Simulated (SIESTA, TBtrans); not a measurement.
# Transport through 1 layer of MgO(001) between Fe (100) leads (relaxed at zero bias, lead layers held), part 2 of 3

Aim: how much does the transmission of 1 layer of MgO(001) between Fe (100) leads (relaxed at zero bias, lead layers held) hang on the level of theory, and what does each level cost? The current runs along the third cell vector; the first and last atoms are layers of the leads.

SIESTA 5.4.2 and TBtrans 5.4.2; PBE, numerical atomic orbitals (DZP), PseudoDojo norm-conserving files converted to PSML; other levels are named step by step (the session's first sound run).

So far. Step 2 (Relaxing the channel): The path lists 12 of the run's 13 geometries; the energy of the last one is missing from the table. From the first geometry to the last the energy changes by -0.0985 eV. Step 3 (The electrode): SIESTA lists orbital radii in bohr. The longest on the lead's atoms, 6.58 bohr, is 3.48 Å, so two such orbitals overlap up to 6.96 Å; the nearest atoms of layers two apart are 10.23 Å apart.

## Step 4: Self-consistent junction, 0 V, case PBE, DZP, periodic

This step: PBE, numerical atomic orbitals (DZP), PseudoDojo norm-conserving files converted to PSML; periodic run of the junction (SIESTA 5.4.2).

System of this step: 1 layer of MgO(001) between Fe (100) leads as built, then relaxed. The cell holds 19 atoms: 17 Fe, 1 O and 1 Mg. Its edges and angles: a = 2.866 Å, b = 2.866 Å, c = 27.228 Å, α = 90.0°, β = 90.0°, γ = 90.0°. Regions: left electrode layer, 6 atoms (6 Fe); scattering region, 7 atoms (5 Fe, 1 O and 1 Mg); right electrode layer, 6 atoms (6 Fe). The structure's axis is c.

The junction runs as a periodic cell, and its Hamiltonian is saved for the transmission.

DEV.fdf reads:

```
SystemLabel DEV
NumberOfAtoms 19
NumberOfSpecies 3
%block ChemicalSpeciesLabel
  1 26 Fe
  2 8 O
  3 12 Mg
%endblock ChemicalSpeciesLabel
LatticeConstant 1.0 Ang
%block LatticeVectors
  2.866000 0.000000 0.000000
  0.000000 2.866000 0.000000
  0.000000 0.000000 27.228000
%endblock LatticeVectors
AtomicCoordinatesFormat Ang
%block AtomicCoordinatesAndAtomicSpecies
  0.000000 0.000000 0.716500 1
  1.433000 1.433000 2.149500 1
  0.000000 0.000000 3.582500 1
  1.433000 1.433000 5.015500 1
  0.000000 0.000000 6.448500 1
  1.433000 1.433000 7.881500 1
  -0.000000 -0.000000 9.319242 1
  1.433000 1.433000 10.661573 1
  1.433000 1.433000 12.889591 2
  -0.000000 0.000000 12.929012 3
  1.433000 1.433000 15.154268 1
  0.000000 0.000000 16.493185 1
  1.433000 1.433000 17.938034 1
  0.000000 0.000000 19.346500 1
  1.433000 1.433000 20.779500 1
  0.000000 0.000000 22.212500 1
  1.433000 1.433000 23.645500 1
  0.000000 0.000000 25.078500 1
  1.433000 1.433000 26.511500 1
%endblock AtomicCoordinatesAndAtomicSpecies
%block DM.InitSpin
  1 2.60
  2 2.60
  3 2.60
  4 2.60
  5 2.60
  6 2.60
  7 2.60
  8 2.60
  11 2.60
  12 2.60
  13 2.60
  14 2.60
  15 2.60
  16 2.60
  17 2.60
  18 2.60
  19 2.60
%endblock DM.InitSpin
XC.Functional GGA
XC.Authors PBE
PAO.BasisSize DZP
PAO.EnergyShift 0.01 Ry
PAO.SplitNorm 0.15
Mesh.Cutoff 300 Ry
ElectronicTemperature 300 K
Spin polarized
MaxSCFIterations 200
SCF.MustConverge true
SCF.DM.Tolerance 0.0001
SCF.H.Tolerance 0.001 eV
SCF.Mixer.Method Pulay
SCF.Mixer.Weight 0.05
SCF.Mixer.History 10
WriteMullikenPop 1
%block kgrid.MonkhorstPack
  10 0 0 0.0
  0 10 0 0.0
  0 0 2 0.0
%endblock kgrid.MonkhorstPack
%block TS.Elecs
  Left
  Right
%endblock TS.Elecs
%block TS.Elec.Left
  HS ELEC.TSHS
  DM-init bulk
  chemical-potential Left
  semi-inf-direction -A3
  electrode-position 1
  bulk true
  Eta 0.0001 eV
  Out-of-core true
  tbt.Out-of-core false
%endblock TS.Elec.Left
%block TS.Elec.Right
  HS ELEC.TSHS
  DM-init bulk
  chemical-potential Right
  semi-inf-direction +A3
  electrode-position end -1
  bulk true
  Eta 0.0001 eV
  Out-of-core true
  tbt.Out-of-core false
%endblock TS.Elec.Right
%block TS.ChemPots
  Left
  Right
%endblock TS.ChemPots
%block TS.ChemPot.Left
  mu V/2
  contour.eq
    begin
      C-Left
      T-Left
    end
%endblock TS.ChemPot.Left
%block TS.Contour.C-Left
  part circle
  from -110.0 eV + V/2 to -10 kT + V/2
  points 40
  method g-legendre
%endblock TS.Contour.C-Left
%block TS.Contour.T-Left
  part tail
  from prev to inf
  points 10
  method g-fermi
%endblock TS.Contour.T-Left
%block TS.ChemPot.Right
  mu -V/2
  contour.eq
    begin
      C-Right
      T-Right
    end
%endblock TS.ChemPot.Right
%block TS.Contour.C-Right
  part circle
  from -110.0 eV - V/2 to -10 kT - V/2
  points 40
  method g-legendre
%endblock TS.Contour.C-Right
%block TS.Contour.T-Right
  part tail
  from prev to inf
  points 10
  method g-fermi
%endblock TS.Contour.T-Right
TS.Elecs.Neglect.Principal true
TS.Contours.Eq.Pole 2.5 eV
%block TS.Contours.nEq
  neq
%endblock TS.Contours.nEq
%block TS.Contour.nEq.neq
  part line
  from -|V|/2 - 5 kT to |V|/2 + 5 kT
  delta 0.02 eV
  method mid-rule
%endblock TS.Contour.nEq.neq
Diag.ParallelOverK true
SaveElectrostaticPotential true
DM.UseSaveDM true
SolutionMethod diagon
TS.HS.Save true
```

On the command line:

```sh
> OMP_NUM_THREADS=1 mpirun -n 4 siesta DEV.fdf > periodic.scf0.out
```

The program printed:

```text
[set-up: chosen lines alone; mixer, timer, moment and ruler lines and repeats of a warning are left out throughout]
                           *  WELCOME TO SIESTA  *
reinit: Reading from file DEV.fdf
reinit: System Label: DEV
Semicore shell(s) with  8 electrons included in the valence for Fe
Semicore shell(s) with  8 electrons included in the valence for Mg
# WARNING: This information might be incomplete!
siesta: System type = bulk
initatomlists: Number of atoms, orbitals, and projectors:     19   345   327
redata: Spin configuration                          = collinear
redata: Mesh Cutoff                                 =   300.0000 Ry
redata: Max. number of SCF Iter                     =      200
Total number of electrons:   288.000000
siesta: k-grid: Number of k-points = 116
Attempting to read DM from file... Failed...
InitMesh: MESH = 30 x 30 x 288 = 259200
InitMesh: Mesh cutoff (required, used) =   300.000   302.825 Ry
[...]
iscf     Eharris(eV)        E_KS(eV)     FreeEng(eV)     dDmax    Ef(eV) dHmax(eV)
   scf:    1   -59785.311889   -59965.448194   -59965.496237  0.582991 -2.184658 36.676757
   scf:    2   -56283.195475   -58804.408271   -58804.460213  0.584324 -2.390309291.310838
   scf:    3   -60217.364368   -59961.099289   -59961.150938  0.365887 -2.615171 50.267789
   scf:    4   -59992.219462   -59981.082177   -59981.134274  0.117822 -2.657066 34.286929
   scf:    5   -59938.380928   -59971.754637   -59971.805648  0.098585 -2.744455 44.643584
   scf:    6   -59985.242174   -60011.235874   -60011.269814  0.242786 -4.108562 35.910344
   scf:    7   -60015.523859   -60014.512952   -60014.544416  0.036973 -4.207788 34.196913
   scf:    8   -60031.515669   -60024.878780   -60024.917303  0.053165 -4.332918 20.835390
   scf:    9   -60030.253416   -60028.628310   -60028.672110  0.031409 -4.376017  9.208650
   scf:   10   -60029.507279   -60029.425578   -60029.470054  0.019986 -4.402050  2.168823
   scf:   11   -60029.631095   -60029.711158   -60029.751244  0.024076 -4.447316  2.484097
   scf:   12   -60029.761800   -60029.761497   -60029.801660  0.009418 -4.460362  2.133197
   scf:   13   -60029.790042   -60029.778294   -60029.818675  0.003404 -4.457094  1.755878
   scf:   14   -60029.897352   -60029.838903   -60029.880246  0.014622 -4.446515  1.203630
   scf:   15   -60029.906862   -60029.876977   -60029.919668  0.013298 -4.440121  0.307281
   scf:   16   -60029.884142   -60029.882175   -60029.924751  0.003521 -4.437214  0.483670
   scf:   17   -60029.889169   -60029.885949   -60029.928557  0.001175 -4.439029  0.313336
   scf:   18   -60029.913775   -60029.899886   -60029.942405  0.006323 -4.442116  0.283992
   scf:   19   -60029.918820   -60029.909527   -60029.951664  0.004982 -4.448698  0.347258
   scf:   20   -60029.912561   -60029.911198   -60029.953175  0.001529 -4.449202  0.425158
   scf:   21   -60029.912918   -60029.912088   -60029.954064  0.000400 -4.450123  0.362082
   scf:   22   -60029.914426   -60029.913296   -60029.955260  0.000636 -4.450861  0.281989
   scf:   23   -60029.916054   -60029.914701   -60029.956614  0.000871 -4.451521  0.214610
   scf:   24   -60029.927648   -60029.921340   -60029.962763  0.007792 -4.447826  0.257704
[... further lines left out ...]
   scf:   36   -60029.923934   -60029.923909   -60029.964401  0.000633 -4.448871  0.006507
   scf:   37   -60029.923953   -60029.923931   -60029.964407  0.000095 -4.448662  0.004794
   scf:   38   -60029.923970   -60029.923951   -60029.964411  0.000058 -4.448542  0.003893
   scf:   39   -60029.923995   -60029.923973   -60029.964417  0.000078 -4.448441  0.003767
   scf:   40   -60029.923968   -60029.923970   -60029.964419  0.000061 -4.448412  0.004050
   scf:   41   -60029.924031   -60029.924000   -60029.964428  0.000166 -4.448281  0.003301
   scf:   42   -60029.924096   -60029.924047   -60029.964439  0.000305 -4.448048  0.003885
   scf:   43   -60029.924041   -60029.924044   -60029.964439  0.000064 -4.448019  0.002325
   scf:   44   -60029.924054   -60029.924049   -60029.964441  0.000038 -4.447986  0.001697
   scf:   45   -60029.924050   -60029.924049   -60029.964441  0.000013 -4.447989  0.001726
   scf:   46   -60029.924050   -60029.924050   -60029.964441  0.000026 -4.448006  0.002122
   scf:   47   -60029.924054   -60029.924052   -60029.964442  0.000020 -4.448004  0.002382
   scf:   48   -60029.924056   -60029.924054   -60029.964442  0.000013 -4.448009  0.002418
   scf:   49   -60029.924094   -60029.924074   -60029.964444  0.000101 -4.447968  0.002117
   scf:   50   -60029.924124   -60029.924098   -60029.964446  0.000130 -4.447886  0.001867
   scf:   51   -60029.924102   -60029.924100   -60029.964446  0.000015 -4.447884  0.001755
   scf:   52   -60029.924107   -60029.924103   -60029.964446  0.000040 -4.447868  0.001751
   scf:   53   -60029.924104   -60029.924104   -60029.964446  0.000007 -4.447866  0.001940
   scf:   54   -60029.924102   -60029.924103   -60029.964446  0.000009 -4.447865  0.001903
   scf:   55   -60029.924113   -60029.924108   -60029.964447  0.000040 -4.447863  0.002074
   scf:   56   -60029.924103   -60029.924106   -60029.964447  0.000013 -4.447870  0.001860
   scf:   57   -60029.924106   -60029.924106   -60029.964447  0.000016 -4.447878  0.002086
   scf:   58   -60029.924105   -60029.924105   -60029.964447  0.000004 -4.447881  0.001913
   scf:   59   -60029.924098   -60029.924101   -60029.964447  0.000023 -4.447891  0.000697
SCF Convergence by DM+H criterion
max |DM_out - DM_in|         :     0.0000229339
max |H_out - H_in|      (eV) :     0.0006973911
SCF cycle converged after 59 iterations
[...]
siesta: E_KS(eV) =           -60029.9241
[...]
Max    0.312933    constrained
[...]
siesta: Final energy (eV):
siesta:  Band Struct. =  -10392.305798
siesta:       Kinetic =   27897.902760
siesta:       Hartree =   20463.549041
siesta:         Edftu =       0.000000
siesta:       Eso     =       0.000000
siesta:    Ext. field =       0.000000
siesta:         Exch. =   -8097.263425
siesta:         Corr. =    -463.653834
siesta:     Bulk bias =       0.000000
siesta:   Exch.-corr. =   -8560.917259
siesta:  Ion-electron =  -70545.054549
siesta:       Ion-ion =  -29285.404094
siesta:       Ekinion =       0.000000
siesta: D3 dispersion =       0.000000
siesta:         Total =  -60029.924101
siesta:         Fermi =      -4.447891
siesta: Atomic forces (eV/Ang):
siesta:      1    0.000000    0.000000   -0.042468
siesta:      2    0.000000   -0.000000    0.013138
siesta:      3   -0.000000    0.000000   -0.047251
siesta:      4    0.000000   -0.000000   -0.003619
siesta:      5   -0.000000    0.000000   -0.122605
siesta:      6    0.000000    0.000000   -0.151214
siesta:      7   -0.000000    0.000000   -0.012804
siesta:      8    0.000000   -0.000000   -0.024896
siesta:      9    0.000000   -0.000000    0.018149
siesta:     10    0.000000   -0.000000    0.007450
siesta:     11    0.000000   -0.000000    0.145152
siesta:     12    0.000000    0.000000   -0.001693
siesta:     13   -0.000000    0.000000   -0.056351
siesta:     14    0.000000    0.000000    0.312933
siesta:     15    0.000000    0.000000   -0.019099
siesta:     16    0.000000    0.000000    0.033612
siesta:     17    0.000000   -0.000000   -0.024535
siesta:     18    0.000000   -0.000000    0.036850
siesta:     19    0.000000    0.000000    0.015118
siesta: ----------------------------------------
siesta:    Tot    0.000000    0.000000    0.075867
[...]
WARNING: BASIS_ENTHALPY and BASIS_HARRIS_ENTHALPY files are deprecated. They will be removed in future releases.
[...]
Mulliken Atomic Populations:
Atom #   charge [q] valence [e]      Sz [e]  Species
     1     0.000252   15.999748    2.319801  Fe
     2    -0.000901   16.000901    2.314868  Fe
     3    -0.000440   16.000440    2.338162  Fe
     4    -0.000918   16.000918    2.354930  Fe
     5    -0.003799   16.003799    2.403633  Fe
     6     0.019975   15.980025    2.495056  Fe
     7    -0.101399   16.101399    2.432259  Fe
     8     0.131237   15.868763    3.009368  Fe
     9    -0.807953    6.807953    0.055003  O
    10     0.724371    9.275629   -0.110928  Mg
    11     0.116400   15.883600    2.997148  Fe
    12    -0.086248   16.086248    2.437701  Fe
    13     0.017526   15.982474    2.483552  Fe
    14    -0.009321   16.009321    2.374207  Fe
    15     0.002291   15.997709    2.356393  Fe
    16    -0.000440   16.000440    2.338236  Fe
    17    -0.000739   16.000739    2.319461  Fe
    18     0.000492   15.999508    2.322276  Fe
    19    -0.000386   16.000386    2.305847  Fe
-------------------------------------------
 Total     0.000000               41.546974
[...]
Job completed
Job completed
```

It took 10 min on 4 MPI ranks of Arm Neoverse V1, shared host; peak memory 1 GiB.

This step gave:

```
free energy  : -60029.9644 eV
Fermi energy : -4.448 eV
orbitals     : 345
```

Mulliken moment by atom:

```tsv
atom	Mulliken moment (μB)
Fe1	2.32
Fe2	2.31
Fe3	2.34
Fe4	2.35
Fe5	2.40
Fe6	2.50
Fe7	2.43
Fe8	3.01
O9	0.06
Mg10	-0.11
Fe11	3.00
Fe12	2.44
Fe13	2.48
Fe14	2.37
Fe15	2.36
Fe16	2.34
Fe17	2.32
Fe18	2.32
Fe19	2.31
```

This run is periodic; the leads' self-energies come in only at the next step.

(Part 2 of 3 ends here.)

[Logs are printed without paths, hosts, clocks, repeated set-up lines and the standing remarks that a program may print on its own settings, such as how far it seeks lower states.]

[Hosts, paths, dates, database ids (printed as entryN), source tags and the programs' standing remarks are cut or masked in the printed files.]

[The hand estimate by Mott's formula is printed only where it lies within 25 % of the full integral.]
